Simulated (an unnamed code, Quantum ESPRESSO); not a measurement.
# Biaxial stiffness and anharmonic strain energy of a hypothetical 1T-SiO₂ monolayer

A sheet bound to a substrate with a different lattice constant is strained by the same amount along both in-plane axes. Its biaxial stiffness sets the energy this costs, and the next term of the expansion tells how far the harmonic law may be used.

The monolayer here is hypothetical: silicon sits between two oxygen layers with six oxygen neighbours, unlike the tetrahedra of ordinary silica, and it isn't known to exist free-standing. Computed energies at four strains are to give its stiffness, residual stress and third-order constant, and to predict the energy of a withheld run at −3 %.

| quantity | symbol | value | unit | origin |
| --- | --- | --- | --- | --- |
| area of the unstrained cell | $A$ | 6.304 | Å² | computed [1] |
| strain step | $h$ | 1.5 | % | setting of the series |
| strain of the outer fitted row | $\epsilon_4$ | 3 | % | setting of the series |
| strain of the withheld run | $\epsilon^*$ | −3 | % | setting of the series |
| energy of the cell at −1.5 % less that at zero strain | $E_-$ | 30.49 | meV | computed [2] |
| energy of the cell at 1.5 % less that at zero strain | $E_+$ | 24.64 | meV | computed [2] |
| energy of the cell at 3 % less that at zero strain | $E_4$ | 98.39 | meV | computed [2] |

[1] Computed: unnamed code, plane-wave DFT, PBE, unnamed-code PAW.

[2] Computed: Quantum ESPRESSO 7.5, plane-wave DFT, PBE, GBRV ultrasoft pseudopotentials.

Constants: $e$ = 1.6022×10⁻¹⁹ C.

## A student's solution, containing a mistake

I write the energy change of the cell as $\Delta E=a\epsilon+b\epsilon^2+c\epsilon^3$ and divide by the strain, $Y=\Delta E/\epsilon$. The two inner rows give

$$Y_-=\frac{30.49}{-1.500}=-20.33\ \text{meV per \%},\qquad Y_+=\frac{24.64}{1.500}=16.43\ \text{meV per \%}.$$

The slope of $Y$ is the harmonic coefficient:

$$b=\frac{Y_+-Y_-}{2h}=\frac{16.43-(-20.33)}{2\times1.500}=12.25\ \text{meV per \%}^2.$$

The elastic energy of a spring is $\tfrac12K\epsilon^2$, here for each unit of area, so $K=2b/A$:

$$K=\frac{2\times12.25\times10^{-3}\times10^{4}}{6.304}\times(1.6022\times10^{-19})\times10^{20}=622.7\ \text{N/m}.$$

## Two axes store energy, not one

*Tutor's comments.* The values of $Y_-$, $Y_+$ and $b$ are right. The mistake is the factor ½ in the last step, which belongs to a single strained axis.

A limiting case would have shown it. If $C_{12}=0$, the axes are two independent springs and store $2\times\tfrac12C_{11}\epsilon^2=C_{11}\epsilon^2$. The student's expression, with $K=C_{11}$, gives half of that.

## The energy of a biaxially strained sheet

For equal strains along both axes, without shear, the harmonic energy of unit area is

$$u=\tfrac12C_{11}\epsilon^2+C_{12}\epsilon^2+\tfrac12C_{22}\epsilon^2=K\epsilon^2,\qquad K=C_{11}+C_{12},$$

since $C_{22}=C_{11}$ in a hexagonal sheet. Hence $K=b/A$.

The unstrained cell was relaxed with another code and other atomic data, so it need not be the minimum of the present energies. A residual stress $\sigma_0$ does work along both axes, which gives $a\epsilon=2A\sigma_0\epsilon$ and $\sigma_0=a/2A$. Two approximations enter: the series stops at the cubic term, and the atomic heights are held fixed at every strain.

In $Y=a+b\epsilon+c\epsilon^2$ the cubic term is equal at $\pm h$. It therefore drops out of the slope but stays in the mean, $a_2=a+ch^2$. Putting this into the outer row gives

$$c=\frac{Y_4-a_2-b\epsilon_4}{\epsilon_4^2-h^2}.$$

## Stiffness, stress and third-order constant

With $10^4$ converting from per cent squared to pure strain, the stiffness is

$$K=\frac{12.25\times10^{-3}\times10^{4}}{6.304}\times(1.6022\times10^{-19})\times10^{20}=311.3\ \text{N/m}.$$

A value in GPa would need a thickness for the monolayer, which is a convention.

The remaining coefficients follow in order:

$$a_2=\frac{16.43+(-20.33)}{2}=-1.950\ \text{meV per \%},$$

$$Y_4=\frac{98.39}{3.000}=32.80\ \text{meV per \%},$$

$$c=\frac{32.80-(-1.950)-12.25\times3.000}{3.000^2-1.500^2}=\frac{-2.000}{6.750}=-0.296\ \text{meV per \%}^3,$$

$$a=-1.950-(-0.296)\times1.500^2=-1.284\ \text{meV per \%}.$$

The energy is least near

$$\epsilon_0=-\frac{a}{2b}=\frac{1.284}{2\times12.25}=0.052\ \%.$$

Since $\sigma_0=a/2A=-K\epsilon_0$, the residual stress is roughly −0.16 N/m, a slight compression. It reflects the change of code and atomic data and the quality of the relaxation, and isn't a property of the material.

For $\epsilon$ as a pure number, the third-order constant in units of $K$ is

$$\frac{100c}{b}=\frac{100\times(-0.296)}{12.25}=-2.42,$$

so that $\Delta E/A=2\sigma_0\epsilon+K\epsilon^2(1-2.42\,\epsilon)$. The negative sign means that the monolayer softens when stretched and stiffens when compressed. At a strain of one per cent the cubic term changes the harmonic energy by about 2.4 %, and the share grows in proportion to the strain. The constant contains both the true third-order elastic constants and the difference between linear and finite strain.

## Energy at −3 %

The parabola through the three middle rows predicts

$$E^*_2=(-1.950)\times(-3.000)+12.25\times(-3.000)^2=116.1\ \text{meV}.$$

The cubic law predicts

$$E^*_3=(-1.284)\times(-3.000)+12.25\times(-3.000)^2+(-0.296)\times(-3.000)^3=122.1\ \text{meV}.$$

| quantity | this estimate | held against | unit | estimate less reference |
| --- | --- | --- | --- | --- |
| energy at −3 %, cubic law | 122.1 | 122.7 (a) | meV | −0.60 (−0.5 %) |
| energy at −3 %, parabola | 116.1 | 122.7 (a) | meV | −6.6 (−5.4 %) |
| stiffness, against a parabola fitted to five strains at another level | 311.3 | 298.9 (b) | N/m | +12 (+4.1 %) |

(a) Full calculation of the withheld strain, by Quantum ESPRESSO 7.5, plane-wave DFT, PBE, GBRV ultrasoft pseudopotentials.

(b) Full calculation: Quantum ESPRESSO 7.5, plane-wave DFT, LDA, GBRV ultrasoft pseudopotentials.

## What the withheld run tests

The parabola is 6.6 meV too low, as a negative $c$ demands under compression. The cubic term removes about nine tenths of that miss, although the prediction reaches one step beyond the fitted range. The withheld run has the same functional and the same fixed heights, so it tests the cut of the series and the numerical consistency of the energies, not the functional or the fixed heights.

The remaining −0.60 meV exceeds the rounding, which accounts for about 0.1 meV. A quartic term $d\epsilon^4$ would explain it. On five equally spaced strains the fourth difference of a cubic vanishes and that of $d\epsilon^4$ is $24dh^4$, so

$$E^*-4E_--4E_++E_4=24dh^4.$$

The cubic law sets the right side to zero and misses by $-24dh^4$, which points to a positive $d$. The same relation shows that errors in $E_-$ and $E_+$ enter fourfold. An inconsistency of only 0.1 meV in each, for instance from the plane-wave basis changing with the cell, could produce the whole miss. The sign of $d$ is therefore argued, not secured.

## What the stiffness comparison tells

The energy test can't detect the student's mistake, because $K$ doesn't enter it. The LDA stiffness shows it: 622.7 N/m would be about twice the reference, far more than a change of functional explains. But that reference was itself obtained from energies with $K=b/A$, so it reveals a departure from this law and doesn't prove the law. The proof is the derivation above.

The corrected value lies 4.1 % above the LDA one. The LDA energies are least at a compression of roughly 1.6 %, so the common cell is stretched for LDA. Half the second derivative of the cubic law is $b+3c\epsilon$, which falls by about 7 % for each per cent of stretch. The stretch thus lowers the LDA stiffness by more than the difference found: with each functional taken at its own minimum, the full calculations make LDA the stiffer of the two. The quartic term in the LDA fit doesn't help, since it raises the reference, though by less than one per cent.

The fixed heights also affect the stiffness. Letting the atoms move can only lower the strained energy relative to a relaxed starting point, so 311.3 N/m is an upper bound within this calculation.

## A neighbouring quantity

The slope of the same energy curve gives the in-plane stress at any strain: the stress along each axis is half the derivative of the energy per unit of unstrained area, divided by $1+\epsilon$ because the force acts on a stretched edge. Comparing it with the stress computed directly in a strained run would test whether the plane-wave basis is large enough, and would also expose a wrong factor of two.

Measured cost of this study's runs, whether or not they are used above (SiO2), on shared hosts:

| program | run | level | atoms | k-mesh | cutoff | hardware | wall time |
| --- | --- | --- | --- | --- | --- | --- | --- |
| unnamed code | cell relaxation | PBE | 3 | 12×12×1 | 420 eV | 2 threads of Arm Neoverse V1 | 16 s |
